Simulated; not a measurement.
# Simulated STM of Ta2NOS MXene, 2 layers, AB

What would an STM show on Ta2NOS MXene, 2 layers, AB at several biases?

Calculated with an electronic-structure code; plane-wave DFT, PBE-D4, built-in PAW, in the first sound run; inputs show where later runs differ.

Report form: the programs' logs are mostly left out.

## 1. The structure

The cell holds 10 atoms: 2 S, 4 Ta, 2 N and 2 O. Cell: a = 3.155 Å, b = 3.155 Å, c = 59.016 Å, α = 90.0°, β = 90.0°, γ = 120.0°. Vacuum lies along c.

## 2. Relaxing the slab

The starting cell is a guess, so the in-plane lattice and the atoms are relaxed first, with the slab cut off from its images along the normal.

The input, input.yaml:

```yaml
crystal:
  lattice:
    - [3.15458, 0.0, 0.0]
    - [-1.57729, 2.7319464183, 0.0]
    - [0.0, 0.0, 59.01585188]
  atoms:
    - { symbol: S, position: [0.3333333333, 0.6666666667, 0.3812534986] }
    - { symbol: Ta, position: [0.6666666667, 0.3333333333, 0.4122175238], spin: 1.0 }
    - { symbol: "N", position: [0.0, 0.0, 0.4333086915] }
    - { symbol: Ta, position: [0.3333333333, 0.6666666667, 0.4543998591], spin: 1.0 }
    - { symbol: O, position: [0.6666666667, 0.3333333333, 0.4750067151] }
    - { symbol: S, position: [0.6666666667, 0.3333333333, 0.5249932849] }
    - { symbol: Ta, position: [0.0, 0.0, 0.5559573102], spin: -1.0 }
    - { symbol: "N", position: [0.3333333333, 0.6666666667, 0.5770484778] }
    - { symbol: Ta, position: [0.6666666667, 0.3333333333, 0.5981396454], spin: -1.0 }
    - { symbol: O, position: [0.0, 0.0, 0.6187465014] }
  periodic: [true, true, false]
magnetization:
  spin_polarized: true
kpoints:
  mp_grid: { grid: [10, 10, 1] }
hamiltonian:
  xc: pbe
  dispersion: d4
scf:
  occupations: { method: fermi_dirac, width: 0.05 }
  convergence: { dr2_threshold: 1.0e-09 }
relax:
  f_tol: 0.015
  max_steps: 90
  cell: {}
output:
  write_potential: true
  write_density: true
  volumetric_format: npy
```

The run is started by

```
> dft run input.yaml --threads 4 --pin off --max-ram 6144MiB --backend cpu --events-out ev --progress --plain --runs-dir out
```

The job ended after 3.4 min (4 threads of Arm Neoverse V2, shared host; peak memory 1.5 GiB; 13 min of CPU time).

Step by step:

| step | energy less that of the first step (eV) | largest force component (eV/Å) | volume (Å³) |
| --- | --- | --- | --- |
| 1 | 0.0000 | 2.6427 | 508.61 |
| 2 | -1.0373 | 0.7393 | 509.15 |
| 3 | -1.1076 | 1.0995 | 530.42 |
| 4 | -1.2020 | 0.1722 | 522.35 |
| 5 | -1.2035 | 0.1051 | 522.22 |
| 6 | -1.2043 | 0.0079 | 522.29 |
| 7* | -1.2138 | 0.0078 | 522.29 |
| 8 | -1.2137 | 0.0012 | 522.53 |
| 9* | -1.2138 | 0.0012 | 522.53 |

Relaxation steps marked * repeat the geometry before them on a plane-wave basis chosen anew for their cell, so energy and pressure can jump there.

The run keeps the 6 symmetry operations that it works with, so distortions that break them were not tested.

| cell as run | before | after | change |
| --- | --- | --- | --- |
| a (Å) | 3.155 | 3.197 | +1.4 % |
| b (Å) | 3.155 | 3.197 | +1.4 % |

The atoms that moved most (Å, along periodic axes as changes of fractional coordinates times the final cell, across vacuum about the mean position):

| atom | dx | dy | dz | length |
| --- | --- | --- | --- | --- |
| O10 | 0.000 | 0.000 | -0.366 | 0.366 |
| S1 | 0.000 | 0.000 | 0.361 | 0.361 |
| Ta9 | 0.000 | 0.000 | -0.193 | 0.193 |
| O5 | 0.000 | 0.000 | -0.164 | 0.164 |
| S6 | 0.000 | 0.000 | 0.158 | 0.158 |
| Ta2 | 0.000 | 0.000 | 0.152 | 0.152 |
| N3 | 0.000 | 0.000 | 0.148 | 0.148 |
| N8 | 0.000 | 0.000 | -0.056 | 0.056 |

Numbers from this step:

```yaml
energy_at_zero_smearing: -43447.4707 eV
```

The lattice constant a goes from 3.155 to 3.197 Å.

## 3. Images and spectra

This step: plane-wave DFT, PBE-D4, built-in PAW; Tersoff-Hamann images.

In the Tersoff-Hamann model the current follows the density of the states between the Fermi level and the bias, at the tip's place. That density is a faint tail, so the mesh is dense, empty bands are added and converged tightly, and narrow windows give the spectrum.

The cell differs from the one that the last finished run ended in (c 59.016 → 30.289 Å).

The input, input.yaml:

```yaml
crystal:
  lattice:
    - [3.1974763605, 0.0, 0.0]
    - [-1.5987381802, 2.7690957562, 0.0]
    - [0.0, 0.0, 30.2888135217]
  atoms:
    - { symbol: S, position: [0.3333333333, 0.6666666667, 0.2806316594] }
    - { symbol: Ta, position: [0.6666666667, 0.3333333333, 0.3340557267] }
    - { symbol: "N", position: [0.0, 0.0, 0.3750076189] }
    - { symbol: Ta, position: [0.3333333333, 0.6666666667, 0.4115573063] }
    - { symbol: O, position: [0.6666666667, 0.3333333333, 0.4459555975] }
    - { symbol: S, position: [0.6666666667, 0.3333333333, 0.5539922227] }
    - { symbol: Ta, position: [0.0, 0.0, 0.6073857233] }
    - { symbol: "N", position: [0.3333333333, 0.6666666667, 0.6483435816] }
    - { symbol: Ta, position: [0.6666666667, 0.3333333333, 0.6849119222] }
    - { symbol: O, position: [0.0, 0.0, 0.7193683406] }
kpoints:
  mp_grid: { grid: [24, 24, 1] }
hamiltonian:
  xc: pbe
  dispersion: d4
scf:
  occupations: { method: fermi_dirac, width: 0.05 }
  convergence: { dr2_threshold: 1.0e-09 }
  n_extra_bands: 18
efield:
  axis: 3
  dipole_correction: true
  ramp_position: 0.97
  ramp_width: 0.06
output:
  band_densities:
    - { e_range: [-1.2, 0] }
    - { e_range: [-2.0, 0] }
    - { e_range: [-2.8, 0] }
    - { e_range: [0, 1.2] }
    - { e_range: [0, 2.0] }
    - { e_range: [0, 2.8] }
    - { e_range: [-3.0, -2.8] }
    - { e_range: [-2.8, -2.6] }
    - { e_range: [-2.6, -2.4] }
    - { e_range: [-2.4, -2.2] }
    - { e_range: [-2.2, -2.0] }
    - { e_range: [-2.0, -1.8] }
    - { e_range: [-1.8, -1.6] }
    - { e_range: [-1.6, -1.4] }
    - { e_range: [-1.4, -1.2] }
    - { e_range: [-1.2, -1.0] }
    - { e_range: [-1.0, -0.8] }
    - { e_range: [-0.8, -0.6] }
    - { e_range: [-0.6, -0.4] }
    - { e_range: [-0.4, -0.2] }
    - { e_range: [-0.2, 0.0] }
    - { e_range: [0.0, 0.2] }
    - { e_range: [0.2, 0.4] }
    - { e_range: [0.4, 0.6] }
    - { e_range: [0.6, 0.8] }
    - { e_range: [0.8, 1.0] }
    - { e_range: [1.0, 1.2] }
    - { e_range: [1.2, 1.4] }
    - { e_range: [1.4, 1.6] }
    - { e_range: [1.6, 1.8] }
    - { e_range: [1.8, 2.0] }
    - { e_range: [2.0, 2.2] }
    - { e_range: [2.2, 2.4] }
    - { e_range: [2.4, 2.6] }
    - { e_range: [2.6, 2.8] }
    - { e_range: [2.8, 3.0] }
  band_residual_tolerance: 0.0001
  dos: { projected: true, e_range: [-5, 4] }
  write_potential: true
  write_density: true
  volumetric_format: npy
```

Run time: 35 s. Hardware: 4 threads; peak memory 1.4 GiB; 2.3 min of CPU time.

This step gave:

* energy at zero smearing: -43447.4946 eV
* work function, upper face: 5.024 eV
* work function, lower face: 5.083 eV
* dipole along the normal: 0.002876 e·Å
* decay constant at -1.2 V: 1.333 Å⁻¹
* decay constant at -2 V: 1.383 Å⁻¹
* decay constant at -2.8 V: 1.404 Å⁻¹
* decay constant at +1.2 V: 1.214 Å⁻¹
* decay constant at +2 V: 1.105 Å⁻¹
* decay constant at +2.8 V: 0.9118 Å⁻¹
* step between the vacuum levels: -0.05877 eV

Tip height over the top atom over a1 and a2. Constant current at the density 3.771e-05 e/Å^3, sample bias +1.2 V.

Ten even steps from '_' (2.19 Å) to '@' (2.61 Å):
```
@@%%%%%%%%####******++++++++******####%%%%%%%%@@
%%%%%%%%##****++++++======++++++****##%%%%%%%%@@
%%%%%%##****++====--------====++****##%%%%%%%%%%
%%%%##****++==----::::::----==++****##%%%%%%%%%%
%%##****++==--::::....::::--==++****##%%%%%%%%%%
####**++==--::....__....::--==++**####%%%%%%%%%%
##**++==--::..________..::--==++**##%%%%%%%%%%%%
##**++==--::..______..::--==++**####%%%%%%%%%%##
****++--::..________..::--++****##%%%%%%%%%%%%##
**++==--::....__....::--==++**##%%%%%%@@%%%%%%##
**++==--::::....::::--==++**##%%%%@@@@@@@@%%%%##
**++==----::::::----==++**##%%%%@@@@@@@@@@%%%%##
**++++==--------==++++**##%%%%@@@@@@@@@@@@%%%%##
****++==========++****##%%%%@@@@@@@@@@@@@@%%%%##
****++++++++++++****##%%%%@@@@@@@@@@@@@@@@%%%%##
##**************####%%%%@@@@@@@@@@@@@@@@@@%%%%##
####********######%%%%@@@@@@@@@@@@@@@@@@@@%%%%##
##############%%%%%%%%@@@@@@@@@@@@@@@@@@%%%%%%%%
%%%%%%%%%%%%%%%%%%%%@@@@@@@@@@@@@@@@@@@@%%%%%%%%
%%%%%%%%%%%%%%%%%%%%%%@@@@@@@@@@@@@@%%%%%%%%%%%%
%%%%%%%%%%%%%%%%%%%%%%%%%%%%%%%%%%%%%%%%%%%%%%%%
%%%%%%%%%%%%%%%%%%%%%%%%%%%%%%%%%%%%%%%%%%%%%%%%
@@@@@@%%%%%%%%%%####################%%%%%%%%%%@@
@@@@%%%%%%%%######**************######%%%%%%%%@@
```
Columns: a1 from 0 to 0.958; rows upwards: a2 from 0 to 0.958.

Tip height over the top atom over a1 and a2. Constant current at the density 3.252e-06 e/Å^3, sample bias +2 V.

Ten even steps from '0' (3.967 Å) to '9' (4.054 Å):
```
000011223334433322110000
000011222233322221100000
000111112222221111100000
111111111111111111111111
111111111111111111111111
222111110001111122222222
322111100001111223333333
332211000001122334444444
432211000011223445555554
433211000112334556666655
443211111123445677777765
443211111234456788888765
432211112234567889988765
432111112345678999998765
432111123456789999998765
322111223457889999988754
321111234567899999987654
211111234567899999876543
110011234567889988765432
100011234567888887654321
000011234567777776543211
000011234556666655432110
000011234455555544321100
000011233444444433211000
```
Columns: a1 from 0 to 0.958; rows upwards: a2 from 0 to 0.958.

Tip height over the top atom over a1 and a2. Constant current at the density 4.176e-05 e/Å^3, sample bias -2 V.

Ten even steps from '_' (2.33 Å) to '@' (2.69 Å):
```
@@@@@@%%%%##**++--::::....::::--++**##%%%%@@@@@@
@@@@%%%%##**++==--::......::--==++**##%%%%@@@@@@
@@%%%%##**++==--::........::--==++**##%%%%@@@@@@
%%%%##**++==--::....__....::--==++**##%%%%%%%%%%
####**++==--::....____....::--==++**####%%%%%%%%
****++==--::..__________..::--==++****##########
++++==--::..____________..::--==++++************
==----::....__________....::----==++++++++++++++
--::::....____________....::::----============--
::::....______________....::::::--------------::
............____............::::::::::::::::::::
....................................::..........
..::::::::::::::::::::..........................
::::--------------::::::........______........::
----============----::::......________......::::
==++++++++++++++==----::....__________....::----
++************++++==--::....________....::--==++
**##########****++==--::::..______..::::--==++**
##%%%%%%%%####**++==--::............::--==++**##
%%%%%%%%%%%%##**++==--::..........::--==++**##%%
@@@@@@@@%%%%##**++==--::........::--==++**##%%%%
@@@@@@@@%%%%##**++==--::......::--==++**##%%%%@@
@@@@@@@@%%%%##**++--::::....::::--++**##%%%%@@@@
@@@@@@@@%%##**++==--::......::--==++**##%%@@@@@@
```
Columns: a1 from 0 to 0.958; rows upwards: a2 from 0 to 0.958.

Tip height over the top atom over a1 and a2. Constant current at the density 6.124e-07 e/Å^3, sample bias -2 V.

Ten even steps from '0' (3.95 Å) to '9' (4.07 Å):
```
999876654322223456678999
998876543322233456788999
888765443222234456788899
877655433222334556778888
766554332222334556677777
665443322222334456666766
554433222222334455566665
443332222222333444455544
333222222222233333444433
222222222222222233333332
222222222222222222222222
222233333222221111111112
223333333322211100001112
233444443322110000000112
344455444322110000001122
455555554332100000001233
566666654332100000012334
667776654432100000123445
778877665432100001234566
888887665432110112345667
899887765432111123456778
999987664332111233466789
999987654322222234567899
999887654322222345678899
```
Columns: a1 from 0 to 0.958; rows upwards: a2 from 0 to 0.958.

Density over a1 and a2. Constant height 4 Å over the top atom, sample bias -2.8 V.

Ten even steps from '_' (6.47 × 1e-7 e/Å³) to '@' (9.25 × 1e-7 e/Å³):
```
@@@@@@%%##**++==--::::::::::::--==++**##%%@@@@@@
@@@@%%##**++====--::::::::::--====++**##%%@@@@@@
%%%%##****++==----::::::::----==++****##%%%%@@@@
####****++==----::::::::::----==++****####%%%%%%
****++++==----::::::::::::----==++++****########
++++====----::::::::::::::----====++++**********
======----::::::::::::::::----======++++++++++++
--------::::::::::::::::::--------==============
--::::::::::::::::::::::::::::------------------
::::::::::::::::::::::::::::::::::::::::::::::::
::::::::::::::::::::::::::::::................::
::::::::::::::::::::::::::......................
::::::------------::::::......____________......
::::--------------::::::....______________....::
----============----::....________________....::
--====++++++====----::....______________....::--
==++++****++++====--::....____________....::--==
++**********++++==--::....__________....::--==++
**########****++==--::....________....::--==++**
##%%%%%%####**++==--::....______....::--==++**##
%%@@@@%%%%##**++==--::............::--==++**##%%
@@@@@@@@%%##**++==--::..........::--==++**##%%@@
@@@@@@@@%%##**++==--::::....::::--==++**##%%@@@@
@@@@@@%%##**++==----::::::::::----==++**##%%@@@@
```
Columns: a1 from 0 to 0.958; rows upwards: a2 from 0 to 0.958.

Table of local density of states 4 A over the top atom by energy, zero at the Fermi level; values in e/(Å³ eV):

| energy (eV) | mean over the cell | over O (atom 10) | over Ta (atom 9) | over N (atom 8) |
| --- | --- | --- | --- | --- |
| -2.90 | 5.7e-8 | 7.0e-8 | 5.0e-8 | 5.2e-8 |
| -2.70 | 1.6e-7 | 1.9e-7 | 1.3e-7 | 1.4e-7 |
| -2.30 | 1.7e-7 | 2.3e-7 | 1.3e-7 | 1.7e-7 |
| -2.10 | 2.1e-7 | 2.8e-7 | 1.5e-7 | 2.1e-7 |
| -1.70 | 2.8e-7 | 3.7e-7 | 2.1e-7 | 2.8e-7 |
| -1.50 | 2.9e-7 | 3.5e-7 | 2.3e-7 | 2.8e-7 |
| -1.10 | 2.1e-7 | 2.7e-7 | 1.7e-7 | 2.0e-7 |
| -0.90 | 8.5e-8 | 1.3e-7 | 5.6e-8 | 6.9e-8 |
| -0.50 | 3.4e-7 | 3.8e-7 | 3.4e-7 | 3.1e-7 |
| -0.30 | 3.2e-7 | 3.7e-7 | 3.0e-7 | 3.0e-7 |
| -0.10 | 5.3e-7 | 6.2e-7 | 5.0e-7 | 4.8e-7 |
| 0.30 | 4.1e-7 | 5.0e-7 | 4.1e-7 | 3.3e-7 |
| 0.50 | 6.4e-7 | 7.0e-7 | 6.5e-7 | 5.6e-7 |
| 0.90 | 6.1e-7 | 6.3e-7 | 6.8e-7 | 5.2e-7 |
| 1.10 | 1.6e-6 | 1.4e-6 | 2.0e-6 | 1.4e-6 |
| 1.50 | 1.5e-6 | 1.2e-6 | 1.8e-6 | 1.4e-6 |
| 1.70 | 4.0e-6 | 3.7e-6 | 4.4e-6 | 4.0e-6 |
| 2.10 | 2.1e-6 | 1.6e-6 | 2.8e-6 | 1.9e-6 |
| 2.30 | 1.0e-6 | 8.7e-7 | 1.2e-6 | 9.4e-7 |
| 2.70 | 3.6e-5 | 3.6e-5 | 3.6e-5 | 3.6e-5 |
| 2.90 | 9.8e-5 | 9.9e-5 | 9.7e-5 | 9.8e-5 |

States from -1.2 to 0 eV. Planar mean of the window's density against height over the top atom:

| height over the top atom (Å) | planar mean of the window's density (e/Å³) |
| --- | --- |
| 1.50 | 3.9e-4 |
| 1.75 | 1.9e-4 |
| 2.00 | 9.2e-5 |
| 2.25 | 4.6e-5 |
| 2.50 | 2.3e-5 |
| 2.75 | 1.2e-5 |
| 3.00 | 5.8e-6 |
| 3.25 | 2.9e-6 |
| 3.50 | 1.5e-6 |
| 3.75 | 7.6e-7 |
| 4.00 | 3.9e-7 |
| 4.25 | 2.0e-7 |
| 4.50 | 1.0e-7 |
| 4.75 | 5.4e-8 |
| 5.00 | 2.8e-8 |
| 5.25 | 1.5e-8 |
| 5.50 | 7.7e-9 |
| 5.75 | 4.1e-9 |
| 6.00 | 2.1e-9 |
| 6.25 | 1.1e-9 |
| 6.50 | 6.0e-10 |
| 6.75 | 3.2e-10 |

Projected DOS per atom over height of the atomic layer and energy from the Fermi level. Layers: S Ta N Ta O S Ta N Ta O from below.

Ten even steps from '_' (0.04 states/eV) to '@' (2.46 states/eV), each cell a mean:
```
..==__..__..==__..__
..##__--__..##__--__
::@@__==__::@@__++__
__==__==____==__--__
__--__--____--__--__
__==..@@____==..@@__
__==..%%____==..%%__
__::__==____::__==__
__..__::____..__::__
__..__..____..__..__
__..__..____..__..__
__..__..____..__..__
__..__..____..__..__
....__..__....__..__
....______....______
--::______--::______
==..______==..______
==..______==..______
**....__..++....__..
--..______::..______
::..____::::..____--
--::....##--::....##
```
Columns: height of the atomic layer (Å) from 8.5 to 21.8 (not evenly spaced); rows upwards: energy from the Fermi level (eV) from -4.97 to 3.92.

Band density in the ca plane at fractional y = 0.333, with atoms of Ta and O and S within 0.2 Å of it.

Ten steps, logarithmic in the rise over the least value, from '0' (0.00 Å⁻³) to '9' (0.16 Å⁻³), each cell a mean:
```
00000000000012334567887666654443211346666556
00000000000001123578778765436887422467676435
00000000000000013688778865338998522467446424
00000000000001123578877765436786422467776435
00000000000012344556876666654443211345666556
00000000000123455545665556776532101123444567
00000000000123455544555555687531100112234677
00000000000113455545665566776432101233445567
```
Columns run along c (16.0 Å, from fractional 0.09 to 0.62 of the cell), rows up along a (3.2 Å). Atoms in or near the plane, at fractional coordinates: Ta at (0.33, 0.67), O at (0.45, 0.67), S at (0.55, 0.67).

Band density in the ca plane at fractional y = 0.333, with atoms of Ta and O and S within 0.2 Å of it.

Ten steps, logarithmic in the rise over the least value, from '0' (0.00 Å⁻³) to '9' (0.31 Å⁻³), each cell a mean:
```
66654344431124567654566666776542100000000000
76543588752235776753356678777753100000000000
87542699963246761652356788768863100000000000
76643577752235777753456677777753100000000000
66665444321124566654566666776532100000000000
55566643210012334456665555554322100000000000
55457753210011223456763455543222100000000000
55566543210112344556665555554322100000000000
```
Columns run along c (16.0 Å, from fractional 0.36 to 0.89 of the cell), rows up along a (3.2 Å). Atoms in or near the plane, at fractional coordinates: O at (0.45, 0.67), S at (0.55, 0.67), Ta at (0.68, 0.67).

[end of part 1 of 2]

[Logs are printed without paths, hosts, clocks, repeated set-up lines and the standing remarks that a program may print on its own settings, such as how far it seeks lower states.]

[Hosts, paths, dates, database ids (printed as entryN), source tags and the programs' standing remarks are cut or masked in the printed files.]
